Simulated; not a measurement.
# Simulated STM of Mo(331)

Wanted: filled- and empty-state images of Mo(331).

Method: plane-wave DFT, PBE-D3(BJ), built-in PAW, in the first sound run; inputs show where later runs differ.

## (1) Starting point

The cell holds 25 atoms: 25 Mo. Its edges and angles: a = 4.455 Å, b = 9.961 Å, c = 25.672 Å, α = 90.0°, β = 90.0°, γ = 102.9°. Vacuum lies along c.

## (2) Relaxing the slab

The structure is relaxed first, because levels and dipoles at a surface follow the positions of the outer atoms.

File input.yaml:

```yaml
crystal:
  lattice:
    - [4.45477272, 0.0, 0.0]
    - [-2.22738636, 9.70895205, 0.0]
    - [0.0, 0.0, 25.6719147403]
  atoms:
    - { symbol: Mo, position: [0.26315789, 0.52631579, 0.3311011308] }
    - { symbol: Mo, position: [0.68421053, 0.36842105, 0.3451760366] }
    - { symbol: Mo, position: [0.10526316, 0.21052632, 0.3592509423] }
    - { symbol: Mo, position: [0.52631579, 0.05263158, 0.3733258481] }
    - { symbol: Mo, position: [0.94736842, 0.89473684, 0.3874007539] }
    - { symbol: Mo, position: [0.36842105, 0.73684211, 0.4014756596] }
    - { symbol: Mo, position: [0.78947368, 0.57894737, 0.4155505654] }
    - { symbol: Mo, position: [0.21052632, 0.42105263, 0.4296254712] }
    - { symbol: Mo, position: [0.63157895, 0.26315789, 0.4437003769] }
    - { symbol: Mo, position: [0.05263158, 0.10526316, 0.4577752827] }
    - { symbol: Mo, position: [0.47368421, 0.94736842, 0.4718501885] }
    - { symbol: Mo, position: [0.89473684, 0.78947368, 0.4859250942] }
    - { symbol: Mo, position: [0.31578947, 0.63157895, 0.5] }
    - { symbol: Mo, position: [0.73684211, 0.47368421, 0.5140749058] }
    - { symbol: Mo, position: [0.15789474, 0.31578947, 0.5281498115] }
    - { symbol: Mo, position: [0.57894737, 0.15789474, 0.5422247173] }
    - { symbol: Mo, position: [0.0, 0.0, 0.5562996231] }
    - { symbol: Mo, position: [0.42105263, 0.84210526, 0.5703745288] }
    - { symbol: Mo, position: [0.84210526, 0.68421053, 0.5844494346] }
    - { symbol: Mo, position: [0.26315789, 0.52631579, 0.5985243404] }
    - { symbol: Mo, position: [0.68421053, 0.36842105, 0.6125992461] }
    - { symbol: Mo, position: [0.10526316, 0.21052632, 0.6266741519] }
    - { symbol: Mo, position: [0.52631579, 0.05263158, 0.6407490577] }
    - { symbol: Mo, position: [0.94736842, 0.89473684, 0.6548239634] }
    - { symbol: Mo, position: [0.36842105, 0.73684211, 0.6688988692] }
kpoints:
  mp_grid: { grid: [7, 3, 1] }
hamiltonian:
  xc: pbe
  dispersion: d3bj
scf:
  occupations: { method: fermi_dirac, width: 0.1 }
  convergence: { dr2_threshold: 1.0e-08 }
efield:
  axis: 3
  dipole_correction: true
  ramp_position: 0.97
  ramp_width: 0.06
relax:
  f_tol: 0.015
  max_steps: 90
  constraints: [{ sites: [0, 1, 2, 3, 4, 5, 6, 7] }]
output:
  write_potential: true
  write_density: true
  volumetric_format: npy
```

The run is started by

```
$ dft run input.yaml --threads 4 --pin off --max-ram 12288MiB --backend cpu --events-out ev --progress --plain --runs-dir out
```

The runs that follow: band densities for the images; the same run with other settings; A changed input. Settings of the main run: cutoff 420 eV, 14×6×1 k-mesh, Fermi-Dirac occupations, smearing width 0.05 eV, surface Mo(331), biases (-0.05, -0.4, -1.2, 0.05, 0.4, 1.2) V, heights (3, 5) Å, PAW set soft 2.

What does the calculation give for the filled states, sample bias -1.2 V, setpoint the mean density at 5 Å?

The bright spots lie over Mo in the filled states and over Mo in the empty states, with corrugations from 0.76 to 1.4 Å. Between 3 and 5 Å the density falls as exp(−2κz) with κ from 1.01 to 1.14 Å⁻¹, so the current drops by a factor of 7.5 to 9.7 per ångström. On this stepped face the corrugation is mostly the profile of the step.

```
work function                                                        : 4.25 eV
filled states, sample bias -0.05 V, setpoint the mean density at 3 Å : corrugation 1.1 Å, highest over Mo
filled states, sample bias -0.05 V, setpoint the mean density at 5 Å : corrugation 0.81 Å, highest over Mo
filled states, sample bias -0.4 V, setpoint the mean density at 3 Å  : corrugation 1.1 Å, highest over Mo
filled states, sample bias -0.4 V, setpoint the mean density at 5 Å  : corrugation 0.82 Å, highest over Mo
filled states, sample bias -1.2 V, setpoint the mean density at 3 Å  : corrugation 1.1 Å, highest over Mo
filled states, sample bias -1.2 V, setpoint the mean density at 5 Å  : corrugation 0.76 Å, highest over Mo
empty states, sample bias +0.05 V, setpoint the mean density at 3 Å  : corrugation 1.3 Å, highest over Mo
empty states, sample bias +0.05 V, setpoint the mean density at 5 Å  : corrugation 1.0 Å, highest over Mo
empty states, sample bias +0.4 V, setpoint the mean density at 3 Å   : corrugation 1.3 Å, highest over Mo
empty states, sample bias +0.4 V, setpoint the mean density at 5 Å   : corrugation 1.1 Å, highest over Mo
empty states, sample bias +1.2 V, setpoint the mean density at 3 Å   : corrugation 1.4 Å, highest over Mo
empty states, sample bias +1.2 V, setpoint the mean density at 5 Å   : corrugation 1.1 Å, highest over Mo
```

Windows of 0.1 eV or less hold few states of the mesh, so their images are sensitive to sampling. The Tersoff-Hamann model takes an s-wave tip and leaves out forces between tip and sample. The in-plane cell was held at the value typed in, not relaxed. Spin-orbit coupling is left out, which matters for the bands of elements this heavy.

Measured cost of this study's runs, whether or not they are used above (PBE-D3(BJ), Mo, 25 atoms, cutoff 420 eV), all on 4 threads of Intel Xeon 6975P-C (Granite Rapids), shared host:

| run | k-mesh | wall time |
| --- | --- | --- |
| relaxation of atoms | 7×3×1 | 5.3 min |
| SCF and DOS | 14×6×1 | 9.4 min |
| SCF (altered settings) | 4×2×1 | 28 s |

[Logs are printed without paths, hosts, clocks, repeated set-up lines and the standing remarks that a program may print on its own settings, such as how far it seeks lower states.]

[Hosts, paths, dates, database ids (printed as entryN), source tags and the programs' standing remarks are cut or masked in the printed files.]
